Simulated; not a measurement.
**Residual resistivity of an alloy: Ru(0001) with 2 layers of random Ru-Al, 2x2**

Aim: the residual resistivity of a random alloy, from Ru(0001) with 2 layers of random Ru-Al, 2x2 and longer regions.

Calculated with an electronic-structure code; plane-wave DFT, PBE, PAW files; ballistic transport by layer matching (Landauer), zero bias; PAW set soft_1.

### 1. The starting structure

The cell holds 48 atoms: 42 Ru and 6 Al. Its edges and angles: a = 5.412 Å, b = 5.412 Å, c = 25.691 Å, α = 90.0°, β = 90.0°, γ = 120.0°. It derives from Ru. Regions: lead, 40 atoms (40 Ru); scattering region, 8 atoms (6 Al and 2 Ru). The structure is stacked along c, and the current runs across the ab planes.

### 2. With 2 alloy layers

In 2 layers a share of 0.75 of the sites is given to Al at random. The layers about the cell's end stay perfect and serve as the lead. Energies from -0.05 to 0.05 eV in steps of 0.05 eV are too few for the program's thermal sum, so it prints no conductance; for a metal the transmission near the Fermi level serves, at a fraction of the cost.

Contents of input.yaml:

```yaml
crystal:
  lattice:
    - [5.4116, 0.0, 0.0]
    - [-2.7058, 4.6865830751, 0.0]
    - [0.0, 0.0, 25.6914]
  atoms:
    - { symbol: Ru, position: [0.1666666667, 0.3333333333, 0.0416666667] }
    - { symbol: Ru, position: [0.1666666667, 0.8333333333, 0.0416666667] }
    - { symbol: Ru, position: [0.6666666667, 0.3333333333, 0.0416666667] }
    - { symbol: Ru, position: [0.6666666667, 0.8333333333, 0.0416666667] }
    - { symbol: Ru, position: [0.3333333333, 0.1666666667, 0.125] }
    - { symbol: Ru, position: [0.3333333333, 0.6666666667, 0.125] }
    - { symbol: Ru, position: [0.8333333333, 0.1666666667, 0.125] }
    - { symbol: Ru, position: [0.8333333333, 0.6666666667, 0.125] }
    - { symbol: Ru, position: [0.1666666667, 0.3333333333, 0.2083333333] }
    - { symbol: Ru, position: [0.1666666667, 0.8333333333, 0.2083333333] }
    - { symbol: Ru, position: [0.6666666667, 0.3333333333, 0.2083333333] }
    - { symbol: Ru, position: [0.6666666667, 0.8333333333, 0.2083333333] }
    - { symbol: Ru, position: [0.3333333333, 0.1666666667, 0.2916666667] }
    - { symbol: Ru, position: [0.3333333333, 0.6666666667, 0.2916666667] }
    - { symbol: Ru, position: [0.8333333333, 0.1666666667, 0.2916666667] }
    - { symbol: Ru, position: [0.8333333333, 0.6666666667, 0.2916666667] }
    - { symbol: Ru, position: [0.1666666667, 0.3333333333, 0.375] }
    - { symbol: Ru, position: [0.1666666667, 0.8333333333, 0.375] }
    - { symbol: Ru, position: [0.6666666667, 0.3333333333, 0.375] }
    - { symbol: Ru, position: [0.6666666667, 0.8333333333, 0.375] }
    - { symbol: Al, position: [0.3333333333, 0.1666666667, 0.4583333333] }
    - { symbol: Ru, position: [0.3333333333, 0.6666666667, 0.4583333333] }
    - { symbol: Al, position: [0.8333333333, 0.1666666667, 0.4583333333] }
    - { symbol: Al, position: [0.8333333333, 0.6666666667, 0.4583333333] }
    - { symbol: Ru, position: [0.1666666667, 0.3333333333, 0.5416666667] }
    - { symbol: Al, position: [0.1666666667, 0.8333333333, 0.5416666667] }
    - { symbol: Al, position: [0.6666666667, 0.3333333333, 0.5416666667] }
    - { symbol: Al, position: [0.6666666667, 0.8333333333, 0.5416666667] }
    - { symbol: Ru, position: [0.3333333333, 0.1666666667, 0.625] }
    - { symbol: Ru, position: [0.3333333333, 0.6666666667, 0.625] }
    - { symbol: Ru, position: [0.8333333333, 0.1666666667, 0.625] }
    - { symbol: Ru, position: [0.8333333333, 0.6666666667, 0.625] }
    - { symbol: Ru, position: [0.1666666667, 0.3333333333, 0.7083333333] }
    - { symbol: Ru, position: [0.1666666667, 0.8333333333, 0.7083333333] }
    - { symbol: Ru, position: [0.6666666667, 0.3333333333, 0.7083333333] }
    - { symbol: Ru, position: [0.6666666667, 0.8333333333, 0.7083333333] }
    - { symbol: Ru, position: [0.3333333333, 0.1666666667, 0.7916666667] }
    - { symbol: Ru, position: [0.3333333333, 0.6666666667, 0.7916666667] }
    - { symbol: Ru, position: [0.8333333333, 0.1666666667, 0.7916666667] }
    - { symbol: Ru, position: [0.8333333333, 0.6666666667, 0.7916666667] }
    - { symbol: Ru, position: [0.1666666667, 0.3333333333, 0.875] }
    - { symbol: Ru, position: [0.1666666667, 0.8333333333, 0.875] }
    - { symbol: Ru, position: [0.6666666667, 0.3333333333, 0.875] }
    - { symbol: Ru, position: [0.6666666667, 0.8333333333, 0.875] }
    - { symbol: Ru, position: [0.3333333333, 0.1666666667, 0.9583333333] }
    - { symbol: Ru, position: [0.3333333333, 0.6666666667, 0.9583333333] }
    - { symbol: Ru, position: [0.8333333333, 0.1666666667, 0.9583333333] }
    - { symbol: Ru, position: [0.8333333333, 0.6666666667, 0.9583333333] }
kpoints:
  mp_grid: { grid: [5, 5, 1] }
hamiltonian:
  xc: pbe
  pseudopotentials: { kind: paw, paw: { folder: soft_1 } }
scf:
  occupations: { method: fermi_dirac, width: 0.1 }
output:
  transmission:
    leads: [[0, 8]]
    kmesh: [10, 10]
    e_range: [-0.05, 0.05]
    de: 0.05
  write_potential: true
  write_density: true
  volumetric_format: npy
```

Started as:

```
$ dft run input.yaml --threads 4 --pin off --max-ram 15360MiB --backend cpu --events-out ev --progress --plain --runs-dir out
```

Numbers of over 12 decimals in the logs are rounded to 6 here.

Log:

```text
Engine: dft, aarch64-unknown-linux-gnu
Pseudopotentials: kind: paw
Pseudopotential: Ru, paw, valence charge 16, recommended cutoff 420 eV (normal), soft_1/Ru.paw
Pseudopotential: Al, paw, valence charge 3, recommended cutoff 420 eV (normal), soft_1/Al.paw
Functional definition: PBE
  parameter kappa = 0.804
  parameter beta = 0.066725
  exchange = pbe_x(kappa = kappa, mu = beta*pi^2/3)
  correlation = pbe_c(beta = beta)
Crystal: 48 atoms, lattice volume = 651.583 Å³
Basis set: ecut = 420 eV, 12691 PW (Γ)
Bands: 414, of which v1, the nominal top of the filled ones, is band 345 counted from 1 (344 counted from 0)
Symmetry: 4 space group operations
Space group: C2/m (ITA 12), of the structure as read, at distance tolerance 8.7e-5 Å
k-points: 9 of 25
Non-local potential: Ru, projectors of the file, l = 0: 3, l = 1: 2, l = 2: 2, l = 3: 1
Non-local potential: Al, projectors of the file, l = 0: 2, l = 1: 2, l = 2: 1
PAW form: soft (Blöchl's): semilocal exchange-correlation on the pseudo side does not see the compensation charge
PAW one-centre angular grid: Ru, 590 points (default); XC on 64 Gauss nodes
PAW one-centre angular grid: Al, 110 points (default); XC on 64 Gauss nodes
Initial density: superposition of atomic densities (chi_scale 0.1, normalization cell, long waves of neutral atoms (reshape's long-wave potential 5.47 eV rms, cloud 2.67 Å wide))
Initial wavefunctions: pseudopotential atomic-orbital guess
Functional: x = pbe(κ = 0.804, μ = 0.219515), c = pbe(β = 0.066725)
SCF iter   1: F=—  HF=-250169.135433 eV  |F-HF|=—  |Δ(HF+E_count)|=         —  Δρ=1.28e-1  dr2=4.42e2  ethr=3.10e-3  ⟨swp⟩=5.4  Hψ=13023  notcnv=0
preconditioner: auto → Kerker (q_TF=auto, 2.754 Å⁻¹)  [metal: Δε(μ)=0.008 eV  Ē_g=5.288 eV  σ=0.100 eV  W_gap=0.02  n_scr=244 (ndim 8)  ℏωp=27.4 eV  f_vac=0.000  D(μ)=33.98/eV (n_scr^D=342)]
SCF iter   2: F=—  HF=-250142.343206 eV  |F-HF|=—  |Δ(HF+E_count)|=    2.68e1  Δρ=6.13e-2  dr2=1.54e2  ethr=3.10e-3  ⟨swp⟩=2.0  Hψ=7132  notcnv=0  defer=29
SCF iter   3: F=—  HF=-250134.702247 eV  |F-HF|=—  |Δ(HF+E_count)|=    7.64e0  Δρ=1.06e-2  dr2=1.57e0  ethr=3.10e-3  ⟨swp⟩=2.0  Hψ=6389  notcnv=0  defer=42
SCF iter   4: F=—  HF=-250134.600922 eV  |F-HF|=—  |Δ(HF+E_count)|=   1.01e-1  Δρ=2.51e-3  dr2=1.09e0  ethr=2.27e-4  ⟨swp⟩=1.3  Hψ=4315  notcnv=0  defer=42
SCF iter   5: F=—  HF=-250134.576359 eV  |F-HF|=—  |Δ(HF+E_count)|=   2.46e-2  Δρ=8.98e-4  dr2=5.41e-2  ethr=1.57e-4  ⟨swp⟩=1.0  Hψ=3682  notcnv=0  defer=42
SCF iter   6: F=—  HF=-250134.573943 eV  |F-HF|=—  |Δ(HF+E_count)|=   2.42e-3  Δρ=2.41e-4  dr2=2.03e-3  ethr=7.84e-6  ⟨swp⟩=1.4  Hψ=3915  notcnv=0  defer=42
SCF iter   7: F=—  HF=-250134.573885 eV  |F-HF|=—  |Δ(HF+E_count)|=   5.80e-5  Δρ=6.15e-5  dr2=2.90e-5  ethr=2.95e-7  ⟨swp⟩=2.0  Hψ=4267  notcnv=0  defer=42
SCF iter   8: F=—  HF=-250134.574867 eV  |F-HF|=—  |Δ(HF+E_count)|=   9.81e-4  Δρ=1.83e-5  dr2=1.82e-5  ethr=4.20e-9  ⟨swp⟩=2.0  Hψ=5314  notcnv=0  defer=44
SCF iter   9: F=—  HF=-250134.574866 eV  |F-HF|=—  |Δ(HF+E_count)|=   5.47e-7  Δρ=4.63e-6  dr2=1.13e-6  ethr=2.63e-9  ⟨swp⟩=1.0  Hψ=3682  notcnv=0  defer=44
SCF iter  10: F=-250134.574866 eV  HF=-250134.574866 eV  |F-HF|=5.04e-8  |Δ(HF+E_count)|=   3.16e-8  Δρ=1.10e-6  dr2=5.25e-8  ethr=1.45e-11  ⟨swp⟩=7.9  Hψ=8610  notcnv=0
SCF 1 converged in 10 iterations: F = -250134.574866 eV  dr2 = 5.25e-8
  greatest PAW one-centre occupation: 1.000 electrons in one spin orbital (limit 2), on the Ru atom at site 24 (counted from 0), in its partial waves of l = 0
transmission: 152 of 1488 steps passed
transmission: 299 of 1488 steps passed
[...]
transmission: 1488 of 1488 steps passed
SCF converged after 10 iterations
Free energy (F): -250134.574866 eV
Harris-Foulkes:  -250134.574866 eV  (|F-HF|=5.04e-8)
Internal energy: -250133.063800 eV  (E = F + TS)
E sigma→0 (E₀):  -250133.819333 eV
Entropy (-TS):   -1.511066 eV (-31.481 meV/atom)
Fermi energy:    21.631509 eV
--- Per-component energies (eV) ---
  E_band       = -3175.688355
  E_kinetic    = 19498.327656
  E_local      = -122724.207243  (includes V_loc(G=0)·N_el)
  E_nonlocal   = 17396.431439
  E_hartree    = 51960.637089
  E_xc         = -7381.015021
  E_vxc        = -9224.090414  (∫ρ·V_xc dr)
  E_paw        = -149886.334946  (= ΣΔE_a)
  E_vpaw       = -12043.480473  (= ΣTr[D̂ρ^β])
  E_aug_tail   = 0.026228  (compensation charges beyond the density's cutoff)
  E_ewald      = -58996.929001
  E_smearing   = -1.511066  (= −TS)
  E_closure    = 0.000000  (closes the sum)
  Σ components = -250134.574866   (vs F -250134.574866, Δ=0.00e0)
--- Band table (eV; the first three rows and the last of 9) ---
  k-point 0: bands = [... 341 lower, 22.2602, 22.2770, 22.3115, 22.3164, 22.4042, 22.4429, 22.5736, 22.5886, ... 65 higher]
  k-point 1: bands = [... 341 lower, 21.7769, 21.7959, 21.9624, 22.0410, 22.0531, 22.0975, 22.1036, 22.1974, ... 65 higher]
  k-point 2: bands = [... 341 lower, 21.3119, 21.3343, 21.4038, 21.4810, 21.4960, 21.5733, 21.5801, 21.6431, ... 65 higher]
  k-point 8: bands = [... 341 lower, 21.3450, 21.4870, 21.5254, 21.6039, 21.6093, 21.6475, 21.6583, 21.7000, ... 65 higher]
--- Transmission ---
  basis      : 223 plane waves across, 48 finite elements along
  points     : 31, standing for a mesh of 10 x 10
  energies   : 3 from -0.050000 to 0.050000 eV about the Fermi level, 0.050000 eV apart; the leads are filled to 0.000000 eV, and channels, transmission and decay are at 0.000000 eV
  crystal 0  : Ru8, at the sites [0, 8], period 4.2819 Å, over 21.41 Å; its Hamiltonian steps by up to 13.2 meV
    offset         : up to 0.0000 Å between an atom of the period and one for which it stands
    channels       : 5.280000e0 a spin
    conductance    : none, the energies end too early or step too widely for 300 K: set another output.transmission.e_range or a lower de, or, where they end at an eighth of basis.ecutwfc, a higher one
  junction   : crystal 0 to crystal 0, 0.70 to 22.11 Å
    transmission   : 1.535777e0 a spin
    conductance    : none, the energies end too early or step too widely for 300 K: set another output.transmission.e_range or a lower de, or, where they end at an eighth of basis.ecutwfc, a higher one
```

Wall time 4.6 min (4 threads of Arm Neoverse V1, shared host); peak memory 5.3 GiB; 16 min of CPU time.

This step gave:

```yaml
free_energy: -250134.5749 eV
energy_at_zero_smearing: -250133.8193 eV
fermi_energy: 21.63 eV
cell_area: 25.36 Å²
transmission_per_spin_nearest_the_fermi_level: 1.536
open_channels_per_spin_nearest_the_fermi_level: 5.28
step_of_the_lead_s_potential: 13.2 meV
```

Per spin. The transmission, zone mean by energy, zero at the Fermi level:

| energy (eV) | transmission, zone mean |
| --- | --- |
| -0.0500 | 1.51 |
| 0.0000 | 1.54 |
| 0.0500 | 1.54 |

Per spin. Open channels, zone mean, lead against energy, zero at the Fermi level:

| energy (eV) | open channels, zone mean, lead |
| --- | --- |
| -0.0500 | 5.16 |
| 0.0000 | 5.28 |
| 0.0500 | 5.94 |

Transmission over k1 and k2. At 0.0000 eV from the Fermi level.

Ten even steps from '_' (0.76) to '@' (3.05):
```
......----++--..__::
..______::..--::____
..__==**%%##::--==::
..__==%%@@@@%%__..::
....__**@@##@@**__..
..::..__%%@@@@%%==__
..::==--::##%%**==__
..____::--..::______
..::__..--++----....
..::==::--==--::==::
```
Columns: k1 (b1) from -0.5 to 0.4; rows upwards: k2 (b2) from -0.5 to 0.4.

Open channels over k1 and k2. At 0.0000 eV from the Fermi level.

Ten even steps from '0' (2.0) to '9' (12.0):
```
2433342101
1333333100
1335753311
2337997332
4435999534
2233799733
1113357533
1001333333
2101243334
4211242112
```
Columns: k1 (b1) from -0.5 to 0.4; rows upwards: k2 (b2) from -0.5 to 0.4.

Over the solved energies the transmission per spin lies between 1.51 and 1.54, out of 5.46 channels of the lead on average (up to 5.94).

### 3. With 6 alloy layers

In 6 layers a share of 0.75 of the sites is given to Al at random. A fresh draw is used; the growth of the resistance with length is what counts.

System of this step: Ru(0001) with 6 layers of random Ru-Al, 2x2. The cell holds 64 atoms: 46 Ru and 18 Al. Its edges and angles: a = 5.412 Å, b = 5.412 Å, c = 34.255 Å, α = 90.0°, β = 90.0°, γ = 120.0°. It derives from Ru. Regions: lead, 40 atoms (40 Ru); scattering region, 24 atoms (6 Ru and 18 Al). The structure is stacked along c, and the current runs across the ab planes.

Contents of input.yaml:

```yaml
crystal:
  lattice:
    - [5.4116, 0.0, 0.0]
    - [-2.7058, 4.6865830751, 0.0]
    - [0.0, 0.0, 34.2552]
  atoms:
    - { symbol: Ru, position: [0.1666666667, 0.3333333333, 0.03125] }
    - { symbol: Ru, position: [0.1666666667, 0.8333333333, 0.03125] }
    - { symbol: Ru, position: [0.6666666667, 0.3333333333, 0.03125] }
    - { symbol: Ru, position: [0.6666666667, 0.8333333333, 0.03125] }
    - { symbol: Ru, position: [0.3333333333, 0.1666666667, 0.09375] }
    - { symbol: Ru, position: [0.3333333333, 0.6666666667, 0.09375] }
    - { symbol: Ru, position: [0.8333333333, 0.1666666667, 0.09375] }
    - { symbol: Ru, position: [0.8333333333, 0.6666666667, 0.09375] }
    - { symbol: Ru, position: [0.1666666667, 0.3333333333, 0.15625] }
    - { symbol: Ru, position: [0.1666666667, 0.8333333333, 0.15625] }
    - { symbol: Ru, position: [0.6666666667, 0.3333333333, 0.15625] }
    - { symbol: Ru, position: [0.6666666667, 0.8333333333, 0.15625] }
    - { symbol: Ru, position: [0.3333333333, 0.1666666667, 0.21875] }
    - { symbol: Ru, position: [0.3333333333, 0.6666666667, 0.21875] }
    - { symbol: Ru, position: [0.8333333333, 0.1666666667, 0.21875] }
    - { symbol: Ru, position: [0.8333333333, 0.6666666667, 0.21875] }
    - { symbol: Ru, position: [0.1666666667, 0.3333333333, 0.28125] }
    - { symbol: Ru, position: [0.1666666667, 0.8333333333, 0.28125] }
    - { symbol: Ru, position: [0.6666666667, 0.3333333333, 0.28125] }
    - { symbol: Ru, position: [0.6666666667, 0.8333333333, 0.28125] }
    - { symbol: Ru, position: [0.3333333333, 0.1666666667, 0.34375] }
    - { symbol: Al, position: [0.3333333333, 0.6666666667, 0.34375] }
    - { symbol: Al, position: [0.8333333333, 0.1666666667, 0.34375] }
    - { symbol: Ru, position: [0.8333333333, 0.6666666667, 0.34375] }
    - { symbol: Al, position: [0.1666666667, 0.3333333333, 0.40625] }
    - { symbol: Ru, position: [0.1666666667, 0.8333333333, 0.40625] }
    - { symbol: Al, position: [0.6666666667, 0.3333333333, 0.40625] }
    - { symbol: Al, position: [0.6666666667, 0.8333333333, 0.40625] }
    - { symbol: Al, position: [0.3333333333, 0.1666666667, 0.46875] }
    - { symbol: Al, position: [0.3333333333, 0.6666666667, 0.46875] }
    - { symbol: Ru, position: [0.8333333333, 0.1666666667, 0.46875] }
    - { symbol: Al, position: [0.8333333333, 0.6666666667, 0.46875] }
    - { symbol: Al, position: [0.1666666667, 0.3333333333, 0.53125] }
    - { symbol: Al, position: [0.1666666667, 0.8333333333, 0.53125] }
    - { symbol: Al, position: [0.6666666667, 0.3333333333, 0.53125] }
    - { symbol: Al, position: [0.6666666667, 0.8333333333, 0.53125] }
    - { symbol: Al, position: [0.3333333333, 0.1666666667, 0.59375] }
    - { symbol: Ru, position: [0.3333333333, 0.6666666667, 0.59375] }
    - { symbol: Al, position: [0.8333333333, 0.1666666667, 0.59375] }
    - { symbol: Ru, position: [0.8333333333, 0.6666666667, 0.59375] }
    - { symbol: Al, position: [0.1666666667, 0.3333333333, 0.65625] }
    - { symbol: Al, position: [0.1666666667, 0.8333333333, 0.65625] }
    - { symbol: Al, position: [0.6666666667, 0.3333333333, 0.65625] }
    - { symbol: Al, position: [0.6666666667, 0.8333333333, 0.65625] }
    - { symbol: Ru, position: [0.3333333333, 0.1666666667, 0.71875] }
    - { symbol: Ru, position: [0.3333333333, 0.6666666667, 0.71875] }
    - { symbol: Ru, position: [0.8333333333, 0.1666666667, 0.71875] }
    - { symbol: Ru, position: [0.8333333333, 0.6666666667, 0.71875] }
    - { symbol: Ru, position: [0.1666666667, 0.3333333333, 0.78125] }
    - { symbol: Ru, position: [0.1666666667, 0.8333333333, 0.78125] }
    - { symbol: Ru, position: [0.6666666667, 0.3333333333, 0.78125] }
    - { symbol: Ru, position: [0.6666666667, 0.8333333333, 0.78125] }
    - { symbol: Ru, position: [0.3333333333, 0.1666666667, 0.84375] }
    - { symbol: Ru, position: [0.3333333333, 0.6666666667, 0.84375] }
    - { symbol: Ru, position: [0.8333333333, 0.1666666667, 0.84375] }
    - { symbol: Ru, position: [0.8333333333, 0.6666666667, 0.84375] }
    - { symbol: Ru, position: [0.1666666667, 0.3333333333, 0.90625] }
    - { symbol: Ru, position: [0.1666666667, 0.8333333333, 0.90625] }
    - { symbol: Ru, position: [0.6666666667, 0.3333333333, 0.90625] }
    - { symbol: Ru, position: [0.6666666667, 0.8333333333, 0.90625] }
    - { symbol: Ru, position: [0.3333333333, 0.1666666667, 0.96875] }
    - { symbol: Ru, position: [0.3333333333, 0.6666666667, 0.96875] }
    - { symbol: Ru, position: [0.8333333333, 0.1666666667, 0.96875] }
    - { symbol: Ru, position: [0.8333333333, 0.6666666667, 0.96875] }
kpoints:
  mp_grid: { grid: [5, 5, 1] }
hamiltonian:
  xc: pbe
  pseudopotentials: { kind: paw, paw: { folder: soft_1 } }
scf:
  occupations: { method: fermi_dirac, width: 0.1 }
output:
  transmission:
    leads: [[0, 8]]
    kmesh: [10, 10]
    e_range: [-0.05, 0.05]
    de: 0.05
  write_potential: true
  write_density: true
  volumetric_format: npy
```

Log:

```text
[...]
Crystal: 64 atoms, lattice volume = 868.777 Å³
Basis set: ecut = 420 eV, 16909 PW (Γ)
Bands: 474, of which v1, the nominal top of the filled ones, is band 395 counted from 1 (394 counted from 0)
Symmetry: 1 space group operations
[...]
k-points: 13 of 25 (time reversal used)
[...]
SCF iter   1: F=—  HF=-280146.589047 eV  |F-HF|=—  |Δ(HF+E_count)|=         —  Δρ=1.26e-1  dr2=1.64e3  ethr=3.10e-3  ⟨swp⟩=5.3  Hψ=21722  notcnv=0  defer=2
[...]
SCF iter  11: F=-280103.640565 eV  HF=-280103.640565 eV  |F-HF|=3.73e-8  |Δ(HF+E_count)|=   9.66e-9  Δρ=5.26e-7  dr2=3.77e-8  ethr=1.27e-11  ⟨swp⟩=8.1  Hψ=14857  notcnv=0
SCF 1 converged in 11 iterations: F = -280103.640565 eV  dr2 = 3.77e-8
[...]
transmission: 314 of 3120 steps passed
transmission: 626 of 3120 steps passed
[...]
transmission: 3120 of 3120 steps passed
SCF converged after 11 iterations
Free energy (F): -280103.640565 eV
[...]
Internal energy: -280101.946827 eV  (E = F + TS)
E sigma→0 (E₀):  -280102.793696 eV
Entropy (-TS):   -1.693738 eV (-26.465 meV/atom)
Fermi energy:    19.575725 eV
[...]
--- Band table (eV; the first three rows and the last of 13) ---
  k-point 0: bands = [... 391 lower, 20.0833, 20.1301, 20.1901, 20.2087, 20.2237, 20.2419, 20.3098, 20.3743, ... 75 higher]
  k-point 1: bands = [... 391 lower, 19.6720, 19.7324, 19.7457, 19.8199, 19.8517, 19.9457, 19.9784, 20.0070, ... 75 higher]
  k-point 2: bands = [... 391 lower, 19.3633, 19.3919, 19.4179, 19.4232, 19.4343, 19.4830, 19.5276, 19.5661, ... 75 higher]
  k-point 12: bands = [... 391 lower, 19.4162, 19.4435, 19.5146, 19.5279, 19.5519, 19.6023, 19.6381, 19.6396, ... 75 higher]
--- Transmission ---
  basis      : 223 plane waves across, 60 finite elements along
  points     : 52, standing for a mesh of 10 x 10
[...]
channels       : 5.280000e0 a spin
[...]
junction   : crystal 0 to crystal 0, 0.70 to 30.67 Å
    transmission   : 6.808113e-1 a spin
[...]
```

The job ended after 16 min (4 threads; peak memory 8.4 GiB).

Numbers from this step:

| Quantity | Value |
| --- | --- |
| free energy | -280103.6406 eV |
| energy at zero smearing | -280102.7937 eV |
| Fermi energy | 19.58 eV |
| transmission per spin nearest the Fermi level | 0.6808 |
| step of the lead's potential | 19.3 meV |

Per spin. Transmission, zone mean against energy, zero at the Fermi level:

| energy (eV) | transmission, zone mean |
| --- | --- |
| -0.0500 | 0.695 |
| 0.0000 | 0.681 |
| 0.0500 | 0.640 |

Over the solved energies the transmission per spin lies between 0.640 and 0.695, out of 5.43 channels of the lead on average (up to 5.88).

[end of part 1 of 2]

[Logs are printed without paths, hosts, clocks, repeated set-up lines and the standing remarks that a program may print on its own settings, such as how far it seeks lower states.]

[Hosts, paths, dates, database ids (printed as entryN), source tags and the programs' standing remarks are cut or masked in the printed files.]
